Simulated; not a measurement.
**Ba2PF (built on the sites of a database entry of Ba2PCl): from the cell to its phonons**

Task: relax Ba2PF (built on the sites of a database entry of Ba2PCl), then find its harmonic phonons.

Main program and level: unnamed code; DFT PBEsol, scalar-relativistic, plane waves, norm-conserving pseudopotentials.

The structure was built from a prototype and need not be the compound's stable phase.

### 1. Set-up

It takes space group R-3m (No. 166, trigonal). The conventional cell has a = 4.581 Å, b = 4.581 Å, c = 22.467 Å, α = 90.00°, β = 90.00°, γ = 120.00°. Nearest to Ba lie 3 P at 3.18 Å and 3 F at 3.31 Å. P has 6 Ba at 3.18 Å nearest. Nearest to F lie 6 Ba at 3.31 Å. Farther neighbours and most contacts between anions are not listed.

### 2. Bringing the structure to rest

Harmonic phonons are second derivatives at a point where the forces vanish, and they are wanted at zero stress, so atoms and cell are relaxed first.

The input, input.yaml:

```yaml
crystal:
  lattice:
    - [2.29073, 1.32255, 7.48903]
    - [-2.29073, 1.32255, 7.48903]
    - [0.0, -2.64511, 7.48903]
  atoms:
    - { symbol: Ba, position: [0.245, 0.245, 0.245] }
    - { symbol: Ba, position: [0.755, 0.755, 0.755] }
    - { symbol: P, position: [0.5, 0.5, 0.5] }
    - { symbol: F, position: [0.0, 0.0, 0.0] }
kpoints:
  mp_grid: { grid: [6, 6, 6] }
hamiltonian:
  xc: pbesol
  pseudopotentials: { kind: nc }
scf:
  occupations: { method: gaussian, width: 0.02 }
output:
  forces: true
  stress: true
  eigenvalues: true
  write_density: true
  write_potential: true
  elf: true
  volumetric_format: npy
relax:
  adjacent_minimum: "off"
  f_tol: 0.005
  max_steps: 80
  cell: { stress_tol: 0.05 }
```

Command:

```
$ dft run input.yaml --threads 8 --pin off --max-ram 14336MiB --backend cpu --events-out ev --progress --plain --runs-dir out
```

Numbers of over 12 decimals in the logs are rounded to 6 here.

Output:

```text
basis.fft_grid_basis auto: the FFT boxes are laid along the combinations [[1, -1, 0], [0, 1, 0], [0, -1, 1]] of the cell's own vectors, 4.581, 7.942 and 4.581 Å long. The dense box has 54×90×54 points. Along the cell's own vectors, as sized, it would have 90×90×90, 2.78 times as many. Of the 12 symmetry operations that the crystal satisfies within crystal.symmetry.tolerance (time reversal apart; of a slab, those that [...]
Engine: dft, x86_64-unknown-linux-gnu
Pseudopotentials: kind: nc
Pseudopotential: Ba, nc, valence charge 10, recommended cutoff 770 eV (normal), Ba.nc.paw (PseudoDojo's, or run here from an input of PseudoDojo's: the run reads no file of this project's for it)
Pseudopotential: P, nc, valence charge 5, recommended cutoff 598.650497 eV (normal), P.nc.paw (PseudoDojo's, or run here from an input of PseudoDojo's: the run reads no file of this project's for it)
Pseudopotential: F, nc, valence charge 7, recommended cutoff 1142.878222 eV (normal), F.nc.paw (PseudoDojo's, or run here from an input of PseudoDojo's: the run reads no file of this project's for it)
Functional definition: PBEsol
  exchange = pbesol_x
  correlation = pbesol_c
Crystal: 4 atoms, lattice volume = 136.133 Å³
Basis set: ecut = 1142.878222 eV, 11957 PW (Γ), FFT grids on a1−a2, a2, −a2+a3, exchange–correlation on 108×180×108 points (8 copies of the dense FFT grid, shifted against one another)
Bands: 20, of which v1, the nominal top of the filled ones, is band 16 counted from 1 (15 counted from 0)
Symmetry: 12 space group operations
Space group: R-3m (ITA 166), of the structure as read, at distance tolerance 5.1e-5 Å
k-points: 32 of 216
Non-local potential: Ba, projectors of the file, l = 0: 2, l = 1: 2, l = 2: 2, l = 3: 2
Non-local potential: P, projectors of the file, l = 0: 2, l = 1: 2, l = 2: 2
Non-local potential: F, projectors of the file, l = 0: 2, l = 1: 2, l = 2: 1
Initial density: superposition of atomic densities (chi_scale 0.1, normalization cell, long waves kept (reshape's long-wave potential 0.30 eV rms))
Initial wavefunctions: pseudopotential atomic-orbital guess
Functional: x = pbesol(κ = 0.804, μ = 0.123457), c = pbesol(β = 0.046)
SCF iter   1: F=—  HF=-2432.508249 eV  |F-HF|=—  |Δ(HF+E_count)|=         —  Δρ=3.98e-1  dr2=4.43e2  ethr=3.10e-3  ⟨swp⟩=23.3  Hψ=17062  notcnv=0
automatic band count: the SCF goes on with 24 bands, as 20 were too few: the levels above may hold too much charge
preconditioner: auto → Kerker (q_TF=auto, 2.143 Å⁻¹)  [metal: Δε(μ)=0.007 eV  Ē_g=5.131 eV  σ=0.020 eV  W_gap=0.21  n_scr=28 (ndim 8)  ℏωp=11.0 eV  f_vac=0.000  D(μ)=3.73/eV (n_scr^D=28)]
SCF iter   2: F=—  HF=-2403.130808 eV  |F-HF|=—  |Δ(HF+E_count)|=    2.94e1  Δρ=2.37e-1  dr2=4.77e1  ethr=3.10e-3  ⟨swp⟩=10.4  Hψ=6117  notcnv=0  defer=94
preconditioner: auto → Resta (q_TF=auto, 2.143 Å⁻¹)  ε∞=2.4  [insulator: Δε(μ)=2.380 eV  Ē_g=13.912 eV  σ=0.020 eV  W_gap=1.00  n_scr=28 (ndim 8)  ℏωp=16.2 eV  f_vac=0.000  D(μ)=0.00/eV (n_scr^D=0)  ε∞_Penn≈2.4]
SCF iter   3: F=—  HF=-2388.563745 eV  |F-HF|=—  |Δ(HF+E_count)|=    1.46e1  Δρ=8.97e-2  dr2=8.85e0  ethr=3.10e-3  ⟨swp⟩=7.8  Hψ=2965  notcnv=0  defer=99
SCF iter   4: F=—  HF=-2386.137321 eV  |F-HF|=—  |Δ(HF+E_count)|=    2.43e0  Δρ=1.69e-2  dr2=7.75e-1  ethr=3.10e-3  ⟨swp⟩=4.5  Hψ=1843  notcnv=0  defer=94
SCF iter   5: F=—  HF=-2385.998294 eV  |F-HF|=—  |Δ(HF+E_count)|=   1.39e-1  Δρ=9.40e-3  dr2=2.24e-1  ethr=2.42e-3  ⟨swp⟩=3.9  Hψ=1384  notcnv=0  defer=90
SCF iter   6: F=—  HF=-2385.962396 eV  |F-HF|=—  |Δ(HF+E_count)|=   3.59e-2  Δρ=2.74e-3  dr2=1.20e-2  ethr=7.01e-4  ⟨swp⟩=4.8  Hψ=1616  notcnv=0  defer=89
SCF iter   7: F=—  HF=-2385.961886 eV  |F-HF|=—  |Δ(HF+E_count)|=   5.09e-4  Δρ=5.63e-4  dr2=1.52e-3  ethr=3.74e-5  ⟨swp⟩=5.2  Hψ=2032  notcnv=0  defer=93
SCF iter   8: F=—  HF=-2385.962024 eV  |F-HF|=—  |Δ(HF+E_count)|=   1.38e-4  Δρ=4.22e-4  dr2=4.02e-4  ethr=4.76e-6  ⟨swp⟩=2.8  Hψ=1059  notcnv=0  defer=90
SCF iter   9: F=—  HF=-2385.961937 eV  |F-HF|=—  |Δ(HF+E_count)|=   8.73e-5  Δρ=7.85e-5  dr2=5.69e-5  ethr=1.26e-6  ⟨swp⟩=2.0  Hψ=1042  notcnv=0  defer=89
SCF iter  10: F=—  HF=-2385.961896 eV  |F-HF|=—  |Δ(HF+E_count)|=   4.06e-5  Δρ=8.64e-5  dr2=9.05e-6  ethr=1.78e-7  ⟨swp⟩=3.0  Hψ=1306  notcnv=0  defer=89
SCF iter  11: F=-2385.961894 eV  HF=-2385.961894 eV  |F-HF|=3.66e-8  |Δ(HF+E_count)|=   1.88e-6  Δρ=5.34e-6  dr2=6.86e-8  ethr=3.13e-10  ⟨swp⟩=35.5  Hψ=12185  notcnv=0
SCF 1 converged in 11 iterations: F = -2385.961894 eV  dr2 = 6.86e-8
relax step   1: F+E_penalty+E_count = -2385.96189415 eV  Δ(F+E_penalty+E_count) = +0.000e0 eV  max|allowed force component| = 5.820e-2 eV/Å  Δτ_max = 0.0000 Å  P = -3.508 GPa  Ω = 136.133 Å³  (11 SCF iters, dr2 threshold 1.00e-7 eV, accepted)
Crystal: 4 atoms, lattice volume = 121.084 Å³
Basis set: ecut = 1142.878222 eV, 10581 PW (Γ), FFT grids on a1−a2, a2, −a2+a3, exchange–correlation on 108×180×108 points (8 copies of the dense FFT grid, shifted against one another)
Bands: 24, of which v1, the nominal top of the filled ones, is band 16 counted from 1 (15 counted from 0)
Initial density: handed on by an earlier stage of this run
Initial wavefunctions: those handed on with the density
iter 1 solved again at ethr=1.84e-3 eV; its pass at ethr=3.10e-3 eV (dr2=5.90e-1 eV) is discarded
SCF iter   1: F=—  HF=-2386.372108 eV  |F-HF|=—  |Δ(HF+E_count)|=         —  Δρ=1.92e-2  dr2=5.94e-1  ethr=1.84e-3  ⟨swp⟩=1.5  Hψ=7393  notcnv=0
preconditioner: auto → Resta (q_TF=auto, 2.186 Å⁻¹)  ε∞=3.3  [insulator: Δε(μ)=1.217 eV  Ē_g=11.276 eV  σ=0.020 eV  W_gap=1.00  n_scr=22 (ndim 8)  ℏωp=17.2 eV  f_vac=0.000  D(μ)=0.00/eV (n_scr^D=0)  ε∞_Penn≈3.3]
SCF iter   2: F=—  HF=-2386.246207 eV  |F-HF|=—  |Δ(HF+E_count)|=   1.26e-1  Δρ=1.18e-2  dr2=7.91e-2  ethr=1.84e-3  ⟨swp⟩=2.9  Hψ=1589  notcnv=0  defer=1
SCF iter   3: F=—  HF=-2386.229670 eV  |F-HF|=—  |Δ(HF+E_count)|=   1.65e-2  Δρ=3.41e-3  dr2=1.69e-2  ethr=2.47e-4  ⟨swp⟩=2.4  Hψ=1644  notcnv=0  defer=72
SCF iter   4: F=—  HF=-2386.226194 eV  |F-HF|=—  |Δ(HF+E_count)|=   3.48e-3  Δρ=6.63e-4  dr2=1.44e-3  ethr=5.27e-5  ⟨swp⟩=3.7  Hψ=1110  notcnv=0  defer=90
SCF iter   5: F=—  HF=-2386.226173 eV  |F-HF|=—  |Δ(HF+E_count)|=   2.07e-5  Δρ=1.99e-4  dr2=4.58e-5  ethr=4.51e-6  ⟨swp⟩=3.2  Hψ=1286  notcnv=0  defer=90
SCF iter   6: F=—  HF=-2386.226199 eV  |F-HF|=—  |Δ(HF+E_count)|=   2.61e-5  Δρ=5.58e-5  dr2=5.08e-6  ethr=1.43e-7  ⟨swp⟩=2.0  Hψ=1094  notcnv=0  defer=90
SCF iter   7: F=-2386.226200 eV  HF=-2386.226200 eV  |F-HF|=4.03e-8  |Δ(HF+E_count)|=   5.36e-7  Δρ=8.69e-6  dr2=1.16e-7  ethr=1.25e-9  ⟨swp⟩=26.7  Hψ=9654  notcnv=0
[...]
SCF iter   4: F=—  HF=-2386.275488 eV  |F-HF|=—  |Δ(HF+E_count)|=   2.32e-3  Δρ=9.08e-4  dr2=8.07e-4  ethr=3.03e-5  ⟨swp⟩=2.1  Hψ=1058  notcnv=0  defer=81
SCF iter   5: F=—  HF=-2386.275479 eV  |F-HF|=—  |Δ(HF+E_count)|=   9.53e-6  Δρ=2.32e-4  dr2=5.46e-5  ethr=2.52e-6  ⟨swp⟩=2.5  Hψ=1074  notcnv=0  defer=81
SCF iter   6: F=—  HF=-2386.275473 eV  |F-HF|=—  |Δ(HF+E_count)|=   6.27e-6  Δρ=5.16e-5  dr2=3.92e-6  ethr=1.71e-7  ⟨swp⟩=2.3  Hψ=1168  notcnv=0  defer=81
SCF iter   7: F=-2386.275474 eV  HF=-2386.275474 eV  |F-HF|=1.29e-7  |Δ(HF+E_count)|=   1.54e-6  Δρ=1.01e-5  dr2=1.52e-7  ethr=1.25e-9  ⟨swp⟩=27.6  Hψ=9661  notcnv=0
SCF 3 converged in 7 iterations: F = -2386.275474 eV  dr2 = 1.52e-7
  Residual-converged pass: ⟨swp⟩=1.0  Hψ=897  notcnv=0  max |occ|·‖R‖ = 7.1e-9 eV (tolerance 1.0e-8 eV)  dr2=1.52e-7  max |Δocc| = 5.2e-133
relax step   3: F+E_penalty+E_count = -2386.27547433 eV  Δ(F+E_penalty+E_count) = -4.927e-2 eV  max|allowed force component| = 4.615e-1 eV/Å  Δτ_max = 0.1712 Å  P = -0.407 GPa  Ω = 111.624 Å³  energy of the carried Pulay correction = +4.198e-4 eV  (7 SCF iters, dr2 threshold 4.00e-7 eV, accepted)
[...]
relax step   4: F+E_penalty+E_count = -2386.31077930 eV  Δ(F+E_penalty+E_count) = -3.530e-2 eV  max|allowed force component| = 1.650e-1 eV/Å  Δτ_max = 0.0453 Å  P = +0.979 GPa  Ω = 109.836 Å³  energy of the carried Pulay correction = +4.538e-4 eV  (7 SCF iters, dr2 threshold 4.00e-7 eV, accepted)
[...]
relax step   5: F+E_penalty+E_count = -2386.31800872 eV  Δ(F+E_penalty+E_count) = -7.229e-3 eV  max|allowed force component| = 2.682e-2 eV/Å  Δτ_max = 0.0026 Å  P = -0.108 GPa  Ω = 112.340 Å³  energy of the carried Pulay correction = +4.064e-4 eV  (6 SCF iters, dr2 threshold 4.00e-7 eV, accepted)
[...]
relax step   6: F+E_penalty+E_count = -2386.31872837 eV  Δ(F+E_penalty+E_count) = -7.197e-4 eV  max|allowed force component| = 7.217e-4 eV/Å  Δτ_max = 0.0112 Å  P = -0.010 GPa  Ω = 111.673 Å³  energy of the carried Pulay correction = +4.189e-4 eV  (6 SCF iters, dr2 threshold 6.26e-8 eV, accepted)
[...]
relax step   7: F+E_penalty+E_count = -2386.31878993 eV  Δ(F+E_penalty+E_count) = -6.155e-5 eV  max|allowed force component| = 6.303e-4 eV/Å  Δτ_max = 0.0028 Å  P = +0.004 GPa  Ω = 111.525 Å³  energy of the carried Pulay correction = +4.217e-4 eV  (6 SCF iters, dr2 threshold 7.01e-9 eV, accepted)
Basis set: ecut = 1142.878222 eV, 9803 PW (Γ), FFT grids on a1−a2, a2, −a2+a3, exchange–correlation on 100×160×100 points (8 copies of the dense FFT grid, shifted against one another)
Initial wavefunctions: pseudopotential atomic-orbital guess (no wavefunctions were taken with the density)
iter 1 solved again at ethr=8.40e-6 eV; its pass at ethr=3.10e-3 eV (dr2=2.69e-3 eV) is discarded
SCF iter   1: F=—  HF=-2386.318356 eV  |F-HF|=—  |Δ(HF+E_count)|=         —  Δρ=5.44e-5  dr2=2.76e-7  ethr=8.40e-6  ⟨swp⟩=5.7  Hψ=9311  notcnv=0
eigensolver tolerance schedule: the retry pair's looser diagonalisation over-reported the residual by 9745.22 of it (diagonalisation noise at an unbounded share of the residual, at the tolerance the schedule requests for it); recorded, not acted on — ethr = c·dr2/N_el stays at c = 1.0e-1
preconditioner: auto → Resta (q_TF=auto, 2.216 Å⁻¹)  ε∞=3.4  [insulator: Δε(μ)=0.918 eV  Ē_g=11.623 eV  σ=0.020 eV  W_gap=1.00  n_scr=22 (ndim 8)  ℏωp=17.9 eV  f_vac=0.000  D(μ)=0.00/eV (n_scr^D=0)  ε∞_Penn≈3.4]
SCF iter   2: F=—  HF=-2386.318375 eV  |F-HF|=—  |Δ(HF+E_count)|=   1.90e-5  Δρ=2.81e-5  dr2=1.38e-7  ethr=8.62e-10  ⟨swp⟩=4.9  Hψ=2177  notcnv=0
SCF iter   3: F=—  HF=-2386.318375 eV  |F-HF|=—  |Δ(HF+E_count)|=   2.39e-7  Δρ=1.81e-5  dr2=2.49e-8  ethr=4.30e-10  ⟨swp⟩=2.0  Hψ=846  notcnv=0
SCF iter   4: F=—  HF=-2386.318375 eV  |F-HF|=—  |Δ(HF+E_count)|=   2.11e-7  Δρ=2.66e-6  dr2=5.20e-9  ethr=7.78e-11  ⟨swp⟩=2.0  Hψ=1216  notcnv=0
SCF iter   5: F=—  HF=-2386.318375 eV  |F-HF|=—  |Δ(HF+E_count)|=  3.20e-10  Δρ=9.80e-7  dr2=1.59e-9  ethr=1.62e-11  ⟨swp⟩=2.0  Hψ=1152  notcnv=0
SCF iter   6: F=—  HF=-2386.318375 eV  |F-HF|=—  |Δ(HF+E_count)|=  3.08e-10  Δρ=3.86e-7  dr2=2.72e-10  ethr=4.95e-12  ⟨swp⟩=2.1  Hψ=868  notcnv=0
SCF iter   7: F=-2386.318375 eV  HF=-2386.318375 eV  |F-HF|=4.09e-12  |Δ(HF+E_count)|=  5.09e-11  Δρ=8.56e-8  dr2=8.39e-12  ethr=1.00e-12  ⟨swp⟩=10.4  Hψ=5649  notcnv=0
SCF 8 converged in 7 iterations: F = -2386.318375 eV  dr2 = 8.39e-12
relax step   8: F+E_penalty+E_count = -2386.31837501 eV  Δ(F+E_penalty+E_count) = +4.149e-4 eV  max|allowed force component| = 6.811e-4 eV/Å  Δτ_max = 0.0000 Å  P = +0.005 GPa  Ω = 111.525 Å³  stress off target by 9.22e-3 GPa  SCF on the basis re-selected at this cell (its energy is not comparable with the rows above)  (7 SCF iters)
basis re-selected at this cell: Δ(F+E_penalty+E_count) = +4.149e-4 eV, ΔP = +0.001 GPa vs the last step (what re-selecting the basis moved, of the pressure what is left beyond the Pulay correction that the steps carried, after the strain that the cell walked since its last selection, with what the two solves' SCF thresholds leave and, on support functions, any second-order correction that the steps lacked; it is no measure of the basis error at this ecutwfc). The dense FFT grid was sized anew with the basis: this SCF ran on 50×80×50 points, the steps before it on 54×90×54, so part of this shift can come from that change (see relax.cell in the input reference). [rest of the remark cut]
SCF converged after 7 iterations
Free energy (F): -2386.318375 eV
Harris-Foulkes:  -2386.318375 eV  (|F-HF|=4.09e-12)
Internal energy: -2386.318375 eV  (E = F + TS)
E sigma→0 (E₀):  -2386.318375 eV
Fermi energy:    7.966278 eV
--- Per-component energies (eV) ---
  E_band       = -106.597670
  E_kinetic    = 864.361008
  E_local      = -1517.888007  (includes V_loc(G=0)·N_el)
  E_nonlocal   = 171.457482
  E_hartree    = 444.527893
  E_xc         = -561.166668
  E_vxc        = -513.583950  (∫ρ·V_xc dr)
  E_ewald      = -1787.610083
  E_smearing   = -0.000000  (= −TS)
  E_closure    = -0.000000  (closes the sum)
  Σ components = -2386.318375   (vs F -2386.318375, Δ=0.00e0)
--- Forces (eV/Å), atoms counted from 1 ---
  atom   1  Ba     0.00000000     0.00000000    -0.00068109
  atom   2  Ba    -0.00000000    -0.00000000     0.00068109
  atom   3  P      0.00000000     0.00000000     0.00000000
  atom   4  F      0.00000000     0.00000000     0.00000000
  max |Σ_I F_I| component: 3.58e-29 eV/Å
--- Stress (GPa, compression-positive) ---
        0.009221       0.000000      -0.000000
        0.000000       0.009221       0.000000
       -0.000000       0.000000      -0.002231
  P = ⅓ Tr σ = 0.0054 GPa (0.054 kbar)
--- Band table (eV; the first three rows and the last of 32) ---
  k-point 0: bands = [... 12 lower, 2.6575, 6.4722, 7.4685, 7.4685, 9.6228, 10.1359, 10.1359, 11.2097, ... 4 higher]
  k-point 1: bands = [... 12 lower, 2.7459, 6.6040, 7.0322, 7.4592, 9.9642, 10.1161, 10.6126, 11.2875, ... 4 higher]
  k-point 2: bands = [... 12 lower, 2.8588, 6.7281, 6.9979, 7.4722, 9.6827, 10.2430, 10.9490, 11.6149, ... 4 higher]
  k-point 31: bands = [... 12 lower, 2.7823, 6.1433, 7.3934, 7.3934, 9.5878, 10.8101, 11.1458, 11.1458, ... 4 higher]
--- Relaxed structure (7 steps of the walk, 7 accepted, 1 SCFs on fresh bases) ---
  F+E_penalty+E_count = -2386.31837501 eV   max|allowed force component| = 6.811e-4 eV/Å   (the final SCF, on the basis selected at the relaxed cell)
  cell:  # Å, volume = 111.5253 Å³
    - [2.224272, 1.284182, 6.507393]
    - [-2.224272, 1.284182, 6.507393]
    - [0, -2.568369, 6.507392]
  atoms:
    - { symbol: Ba, position: [0.254901, 0.254901, 0.254901] }
    - { symbol: Ba, position: [0.745099, 0.745099, 0.745099] }
    - { symbol: P, position: [0.500000, 0.500000, 0.500000] }
    - { symbol: F, position: [-5.79088885058348e-19, -5.790888850583509e-19, -5.7908674475689905e-19] }
```

It took 22 s on 8 threads of Intel Xeon 6975P-C (Granite Rapids), shared host; peak memory 1.4 GiB.

Relaxation path:

```tsv
step	energy less that of the first step (eV)	largest force component (eV/Å)	pressure (GPa)	volume (Å³)
1	0.0000	0.0582	-3.51	136.13
2	-0.2643	0.2310	-1.19	121.08
3	-0.3136	0.4615	-0.41	111.62
4	-0.3489	0.1650	0.98	109.84
5	-0.3561	0.0268	-0.11	112.34
6	-0.3568	0.0007	-0.01	111.67
7	-0.3569	0.0006	0.00	111.53
8*	-0.3565	0.0007	0.01	111.53
```

Relaxation steps marked * repeat the geometry before them on a plane-wave basis chosen anew for their cell, so energy and pressure can jump there.

Forces are held to the 12 operations that the run works with; a distortion that breaks them can't arise in this run.

```tsv
cell as run	before	after	change
a (Å)	7.942	6.996	-11.9 %
b (Å)	7.942	6.996	-11.9 %
c (Å)	7.942	6.996	-11.9 %
α (°)	33.53	37.08	+10.6 %
β (°)	33.53	37.08	+10.6 %
γ (°)	33.53	37.08	+10.6 %
volume (Å³/atom)	34.03	27.88	-18.1 %
```

The atoms that moved most (Å, as changes of fractional coordinates times the final cell):

```tsv
atom	dx	dy	dz	length
Ba2	0.000	0.000	-0.193	0.193
Ba1	0.000	0.000	0.193	0.193
```

Final coordinates:

```xyz
4
Lattice="2.2243 1.2842 6.5074 -2.2243 1.2842 6.5074 0.0000 -2.5684 6.5074" Properties=species:S:1:pos:R:3 pbc="T T T"
Ba    0.0000    0.0000    4.9762
Ba    0.0000    0.0000   14.5459
P     0.0000    0.0000    9.7611
F     0.0000    0.0000    0.0000
```

This step gave:

| Quantity | Value |
| --- | --- |
| pressure | 0.005403 GPa |
| gap on the k-mesh | 0.9182 eV |
| volume per atom | 27.88 Å³ |
| direct gap on mesh | 0.9973 eV |

ELF in the ac plane of the cell as run, not the conventional one, at fractional y = 0.255, with atoms of Ba within 0.2 Å of it. It is the smooth field of the valence electrons, not physical close to the nuclei.

Ten even steps from '_' (0.02) to '@' (0.88), each cell a mean:
```
______..--::..::--++==::____--====::__
______..==++++--::::....____..==++==::
..______--**####**==::..______::==++==
--..____..++##%%%%%%**==::______::====
--::______--**%%@@@@@@%%**--..____..--
....______..==**%%@@@@@@@@##--________
____________::==##%%@@@@@@@@**::______
::..________..::++##%%@@@@@@%%==....::
##**==..______..--++##%%@@@@@@**::..==
%%@@@@##--______..--++##%%@@@@%%==::++
%%@@@@@@%%++..____..--++##%%@@%%**::--
##@@%%##@@@@++..____..::==**%%%%##--::
--%%%%----%%@@++..____..::==**####++..
..**@@++__::%%@@++________..--++**++::
..::##@@--__--@@%%--__________..--==--
..__::##@@++--##@@##..____________....
______::##@@%%%%@@@@==________________
________::**%%@@@@@@**..__..::..______
______......--##%%%%##::__..----..____
```
Columns run along a (7.0 Å), rows up along c (7.0 Å). Atoms in or near the plane, at fractional coordinates: Ba at (0.25, 0.25).

Valence density in the ac plane of the cell as run, not the conventional one, at fractional y = 0.255, with atoms of Ba within 0.2 Å of it. It is the smooth field of the valence electrons, not physical close to the nuclei.

Ten even steps from '_' (0.0 e/Å³) to '@' (1.4 e/Å³), each cell a mean:
```
______________....::..________....____
________________....__________......__
______________......____________......
..____________........____________....
______________..::::::..______________
______________....::--::..____________
________________..::----::..__________
__________________..::----::..________
::::..______________..::----::..____..
==++++::______________..::::::......::
++@@@@%%==..____________....::........
--@@@@%%@@++..____________........__..
::**@@====%%**..______________________
__--%%**__::%%++..____________________
____--%%==__==@@==____________________
______==%%**==%%%%::__________________
________--%%@@@@@@++..________________
__________--**@@@@++::________________
____________::--++==::________..______
```
Columns run along a (7.0 Å), rows up along c (7.0 Å). Atoms in or near the plane, at fractional coordinates: Ba at (0.25, 0.25).

(Continued in part 2 of 3.)

[Logs are printed without paths, hosts, clocks, repeated set-up lines and the standing remarks that a program may print on its own settings, such as how far it seeks lower states.]

[Hosts, paths, dates, database ids (printed as entryN), source tags and the programs' standing remarks are cut or masked in the printed files.]
